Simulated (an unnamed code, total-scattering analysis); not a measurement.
**aqueous ZnCl2: run and scatter**

Aim: the structure of aqueous ZnCl2 at 330 K, and the X-ray and neutron patterns it would give.

Method: ab initio molecular dynamics with the unnamed code (revPBE-D3(BJ), plane waves, PAW default files, Langevin thermostat, no spin, fixed volume, H with the mass of D). Composition: 30 H2O, 2 Zn2+ and 4 Cl-; O 31.2, H 62.5, Zn 2.1, Cl 4.2 atom %; 96 atoms. The average runs over 0.70 ps of 96 atoms, so shells between rare elements are rough. Mean temperature 325 K, largest m.s.d. 1.05 Å², energy drift -4 meV an atom (last third less first, no steady trend), Langevin friction 10 ps⁻¹; the first quarter of the run is discarded. Start: last frame of a classical run of this cell at the same density and temperature. So short a stretch relaxes bonds and nearest shells but still remembers its start.

## The run

The step of 1 fs has to resolve the fastest vibration, that of H (given the mass of D, which leaves classical structure unchanged and allows a longer step). The volume is fixed, since the run is too short for a cell to find its own; the mean pressure then hints how far the functional is from its own density, with errors up to a few GPa from cell size, k-points and loose SCF steps (the program warns of the last). One k-point, Γ, is the usual economy for a cell of this size. Smeared occupations keep the forces smooth should levels come near the Fermi energy. A dispersion term is added because semilocal functionals bind large anions and molecules too weakly, which shows as excess pressure at a given density. A Langevin thermostat samples the right structure once equilibrated, but its friction lowers diffusion.

input.yaml:

```yaml
crystal:
  lattice:
    - [10.05, 0.0, 0.0]
    - [0.0, 10.05, 0.0]
    - [0.0, 0.0, 10.05]
  atoms:
    - { symbol: O, position: [0.4285, 0.9764, 0.7096] }
    - { symbol: H, position: [0.3403, 0.0198, 0.6937] }
    - { symbol: H, position: [0.4445, 0.9688, 0.8075] }
    - { symbol: O, position: [0.3297, 0.1667, 0.1538] }
[... 90 atom lines left out ...]
    - { symbol: Cl, position: [0.029, 0.0962, 0.198] }
    - { symbol: Cl, position: [0.7101, 0.8813, 0.7419] }
kpoints:
  mp_grid: { grid: [1, 1, 1] }
scf:
  occupations: { method: fermi_dirac, width: 0.0284 }
hamiltonian:
  xc: revpbe
  pseudopotentials: { kind: paw }
  dispersion: d3bj
output:
  forces: true
  stress: true
md:
  timestep: 1.0
  n_steps: 920
  ensemble: nvt_langevin
  temperature: 330.0
  initial_velocities: maxwell_boltzmann
  seed: 7
  masses: [{ species: H, mass: 2.014 }]
```

```console
$ dft run input.yaml --threads 4 --pin off --max-ram 10240MiB --backend cpu --events-out ev --progress --plain --runs-dir out
```

```text
Warning: md: disabling space-group detection — thermal motion breaks the input geometry's symmetry, so no spatial operation reduces the k-mesh or symmetrises the density; time reversal is kept, so that k and −k are [...]
Warning: output.stress: scf.convergence.dr2_threshold = 9.6e-8 eV (the default of an md: trajectory) is looser than the 9.6e-9 eV advised for a printed stress (1e-10 eV for each atom of the cell: 96). What an SCF [...]
Warning: RAYON_NUM_THREADS=4 ignored (pool sized by the plan → 4); use --threads N
Engine: dft, aarch64-unknown-linux-gnu
Pseudopotential: O, paw, valence charge 6, recommended cutoff 420 eV (normal), O.paw
Pseudopotential: H, paw, valence charge 1, recommended cutoff 420 eV (normal), H.paw
Pseudopotential: Zn, paw, valence charge 12, recommended cutoff 420 eV (normal), Zn.paw
Pseudopotential: Cl, paw, valence charge 7, recommended cutoff 420 eV (normal), Cl.paw
Functional definition: revPBE
Crystal: 96 atoms, lattice volume = 1015.075 Å³
Basis set: ecut = 420 eV, 19933 PW (Γ), exchange–correlation on 144×144×144 points (8 copies of the dense FFT grid, shifted against one another)
Bands: 242, of which v1, the nominal top of the filled ones, is band 146 counted from 1 (145 counted from 0)
k-points: 1
[... other set-up lines, SCF lines and steps between those shown are left out ...]
md step     0: t =     0.00 fs  T =   326.6 K  F+E_penalty+E_count = -29018.43854985 eV  E_kin = 4.052301 eV  P_inst = -0.3645 GPa  (9 SCF iters)
md step     1: t =     1.00 fs  T =   320.0 K  F+E_penalty+E_count = -29018.31560542 eV  E_kin = 3.970797 eV  P_inst = 0.0744 GPa  (8 SCF iters, 3 dispersion substeps)
md step    36: t =    36.00 fs  T =   407.5 K  F+E_penalty+E_count = -29019.56763066 eV  E_kin = 5.057076 eV  P_inst = 0.6003 GPa  (7 SCF iters, 3 dispersion substeps)
md step    72: t =    72.00 fs  T =   349.1 K  F+E_penalty+E_count = -29019.42499728 eV  E_kin = 4.331413 eV  P_inst = 0.9359 GPa  (7 SCF iters, 3 dispersion substeps)
md step   108: t =   108.00 fs  T =   332.4 K  F+E_penalty+E_count = -29020.03911729 eV  E_kin = 4.124304 eV  P_inst = 1.0460 GPa  (7 SCF iters, 3 dispersion substeps)
md step   144: t =   144.00 fs  T =   389.2 K  F+E_penalty+E_count = -29020.15019600 eV  E_kin = 4.829948 eV  P_inst = 0.0865 GPa  (7 SCF iters, 3 dispersion substeps)
md step   180: t =   180.00 fs  T =   376.5 K  F+E_penalty+E_count = -29019.99583035 eV  E_kin = 4.672503 eV  P_inst = 0.8061 GPa  (8 SCF iters, 3 dispersion substeps)
md step   216: t =   216.00 fs  T =   341.6 K  F+E_penalty+E_count = -29019.91333960 eV  E_kin = 4.239481 eV  P_inst = 0.4548 GPa  (7 SCF iters, 3 dispersion substeps)
md step   252: t =   252.00 fs  T =   346.0 K  F+E_penalty+E_count = -29020.00710957 eV  E_kin = 4.293907 eV  P_inst = 0.1813 GPa  (7 SCF iters, 3 dispersion substeps)
md step   288: t =   288.00 fs  T =   304.1 K  F+E_penalty+E_count = -29019.65297892 eV  E_kin = 3.773807 eV  P_inst = -0.3139 GPa  (7 SCF iters, 3 dispersion substeps)
md step   324: t =   324.00 fs  T =   324.2 K  F+E_penalty+E_count = -29020.00920753 eV  E_kin = 4.023005 eV  P_inst = 0.2936 GPa  (7 SCF iters, 3 dispersion substeps)
md step   360: t =   360.00 fs  T =   299.9 K  F+E_penalty+E_count = -29020.29114392 eV  E_kin = 3.721307 eV  P_inst = 0.4051 GPa  (8 SCF iters, 3 dispersion substeps)
md step   396: t =   396.00 fs  T =   351.9 K  F+E_penalty+E_count = -29020.82325814 eV  E_kin = 4.366633 eV  P_inst = 0.1336 GPa  (7 SCF iters, 3 dispersion substeps)
md step   432: t =   432.00 fs  T =   318.2 K  F+E_penalty+E_count = -29020.79014262 eV  E_kin = 3.948447 eV  P_inst = 0.5219 GPa  (7 SCF iters, 3 dispersion substeps)
md step   468: t =   468.00 fs  T =   314.9 K  F+E_penalty+E_count = -29020.82995359 eV  E_kin = 3.907310 eV  P_inst = -0.2505 GPa  (7 SCF iters, 3 dispersion substeps)
md step   504: t =   504.00 fs  T =   312.0 K  F+E_penalty+E_count = -29020.84441947 eV  E_kin = 3.871939 eV  P_inst = 1.1210 GPa  (7 SCF iters, 3 dispersion substeps)
md step   540: t =   540.00 fs  T =   336.9 K  F+E_penalty+E_count = -29020.79531412 eV  E_kin = 4.180282 eV  P_inst = -0.5317 GPa  (8 SCF iters, 3 dispersion substeps)
md step   576: t =   576.00 fs  T =   362.6 K  F+E_penalty+E_count = -29020.43294177 eV  E_kin = 4.499819 eV  P_inst = 0.3039 GPa  (7 SCF iters, 3 dispersion substeps)
md step   612: t =   612.00 fs  T =   302.8 K  F+E_penalty+E_count = -29020.24442688 eV  E_kin = 3.756935 eV  P_inst = 0.9827 GPa  (7 SCF iters, 3 dispersion substeps)
md step   648: t =   648.00 fs  T =   323.3 K  F+E_penalty+E_count = -29020.43158555 eV  E_kin = 4.011370 eV  P_inst = 0.1004 GPa  (7 SCF iters, 3 dispersion substeps)
md step   684: t =   684.00 fs  T =   334.4 K  F+E_penalty+E_count = -29020.57352114 eV  E_kin = 4.149103 eV  P_inst = 0.4390 GPa  (7 SCF iters, 3 dispersion substeps)
md step   720: t =   720.00 fs  T =   379.2 K  F+E_penalty+E_count = -29020.82208452 eV  E_kin = 4.704931 eV  P_inst = -0.0334 GPa  (8 SCF iters, 3 dispersion substeps)
md step   756: t =   756.00 fs  T =   345.0 K  F+E_penalty+E_count = -29020.53519788 eV  E_kin = 4.280625 eV  P_inst = -0.2575 GPa  (7 SCF iters, 3 dispersion substeps)
md step   792: t =   792.00 fs  T =   326.9 K  F+E_penalty+E_count = -29020.55333455 eV  E_kin = 4.057038 eV  P_inst = -0.7096 GPa  (7 SCF iters, 3 dispersion substeps)
md step   828: t =   828.00 fs  T =   337.1 K  F+E_penalty+E_count = -29020.97599747 eV  E_kin = 4.182946 eV  P_inst = 0.7857 GPa  (7 SCF iters, 3 dispersion substeps)
md step   864: t =   864.00 fs  T =   321.6 K  F+E_penalty+E_count = -29021.01275491 eV  E_kin = 3.990971 eV  P_inst = 0.5511 GPa  (7 SCF iters, 3 dispersion substeps)
md step   900: t =   900.00 fs  T =   274.7 K  F+E_penalty+E_count = -29020.11354154 eV  E_kin = 3.408398 eV  P_inst = -0.0402 GPa  (8 SCF iters, 3 dispersion substeps)
[... last step's energies and forces left out ...]
--- MD trajectory: 920 steps, t = 0.0 → 920.0 fs ---
  final state: T = 294.4 K   F+E_penalty+E_count = -29020.20263912 eV   E_kin = 3.653567 eV
```

Run time: 68 min on 4 threads of Arm Neoverse V1, with other jobs on the host, peak memory 1.2 GiB.

## Analysis

S(Q) is the Faber–Ziman total, Σ ci cj fi fj (Sij − 1)/⟨f⟩² + 1. Below 4 Å⁻¹ the partials are summed on the cell's own reciprocal vectors (from 0.62 Å⁻¹) and folded with a Gaussian of σ = 0.14 Å⁻¹; above it they are transforms of g(r) out to 6.8 Å, tapered over the last 40 %. The fold lowers sharp peaks, and with so few vectors their positions are good to about 0.1 Å⁻¹. X-rays take neutral-atom form factors, neutrons coherent lengths (O 5.8037, H 6.6681, Zn 5.68, Cl 9.5792 fm). Hydrogen is taken as deuterium. G(r) = 4πrρ₀[g(r) − 1] carries the resolution of a Lorch-windowed transform up to 20 Å⁻¹. The patterns are simulated, not measured. The cell is small: beyond half the box only the part of each shell inside it is counted, and low-Q values rest on few vectors. It is averaged over 139 frames.

| T (K) | state | density (g/cm³) | first clear X-ray maximum (Å⁻¹) | its height (X-ray) | first clear neutron maximum (Å⁻¹) | its height (neutron) | Zn–O (Å) | O around Zn | Zn–Cl (Å) | held | D over the elements, rough (10⁻⁹ m²/s) |
| --- | --- | --- | --- | --- | --- | --- | --- | --- | --- | --- | --- |
| 330 | liquid | 1.330 | 2.93 | 1.74 | 1.92 | 1.65 | 2.15 | 4.50 | 2.34 | volume, 0.3 GPa mean | - |

X-ray S(Q):

```tsv
Q (Å⁻¹)	330 K
0.8	-0.06
1.1	-0.08
1.4	0.18
1.7	0.36
2.0	0.38
2.3	1.00
2.6	1.16
2.9	1.72
3.2	1.28
3.5	1.13
3.8	0.90
4.1	0.98
4.4	1.05
4.7	0.87
5.0	0.67
5.3	0.67
5.6	0.84
5.9	1.12
6.2	1.38
6.5	1.34
6.8	1.03
7.1	0.78
7.4	0.82
7.7	0.94
8.0	0.98
8.3	1.00
8.6	1.05
8.9	1.09
```

At 330 K the maxima of S(Q), Q in Å⁻¹ (height), are X-ray: 2.93 (1.74), 4.33 (1.06), 6.33 (1.41), 8.91 (1.09); neutron: 1.92 (1.65), 4.12 (0.89), 8.10 (1.15), 13.98 (1.08). Its shells:

| pair | first peak (Å) | g there | first minimum (Å) | g there | neighbours | kind | X-ray weight (f = Z) | neutron weight |
| --- | --- | --- | --- | --- | --- | --- | --- | --- |
| O–H | 0.98 | 30.0 | 1.26 | 0.00 | 2.0 H per O, 1.0 O per H | within molecules | 0.16 | 0.36 |
| H–H | 1.55 | 3.7 | 1.84 | 0.10 | 1.0 | within molecules | 0.02 | 0.41 |
| O–Zn | 2.15 | 9.1 | 2.84 | 0.00 | 0.3 Zn per O, 4.5 O per Zn | between molecules | 0.16 | 0.01 |
| H–Cl | 2.22 | 2.5 | 2.84 | 0.54 | 0.3 Cl per H, 4.1 H per Cl | between molecules | 0.04 | 0.08 |
| Zn–Cl | 2.34 | 17.9 | 2.98 | 0.00 | 1.5 Cl per Zn, 0.8 Zn per Cl | between molecules | 0.04 | 0.00 |
| O–O | 2.80 | 2.4 | 3.74 | 0.72 | 6.0 | between molecules | 0.31 | 0.08 |
| O–Cl | 3.19 | 4.2 | 3.96 | 0.58 | 1.1 Cl per O, 8.1 O per Cl | between molecules | 0.18 | 0.03 |

The tapered transform alone would put 1.56 at the X-ray maximum of 2.93 Å⁻¹, where the reciprocal vectors give 1.74: a cut in r lowers sharp peaks, which is why the direct sum is used there.

**Reading.** Distances within molecules give the sharpest pair functions, and with hydrogen they rule the neutron S(Q) at high Q: O–H 0.98 Å and H–H 1.55 Å (first peaks only). Between molecules or ions, shells with a clear end include O–Zn at 2.15 Å (0.3 Zn per O, 4.5 O per Zn) and Zn–Cl at 2.34 Å (1.5 Cl per Zn, 0.8 Zn per Cl). Zn holds 4.5 O and 1.5 Cl in its first shell, 6.0 in all; contact pairs exchange slowly and may come from the start. On the last frame 90 % of the H on O, N or F point at an acceptor of another molecule or at an anion within hydrogen-bond range (2.35 Å to O, N, F; 2.85 Å to Cl, Br, I).

[Logs are printed without paths, hosts, clocks, repeated set-up lines and the standing remarks that a program may print on its own settings, such as how far it seeks lower states.]
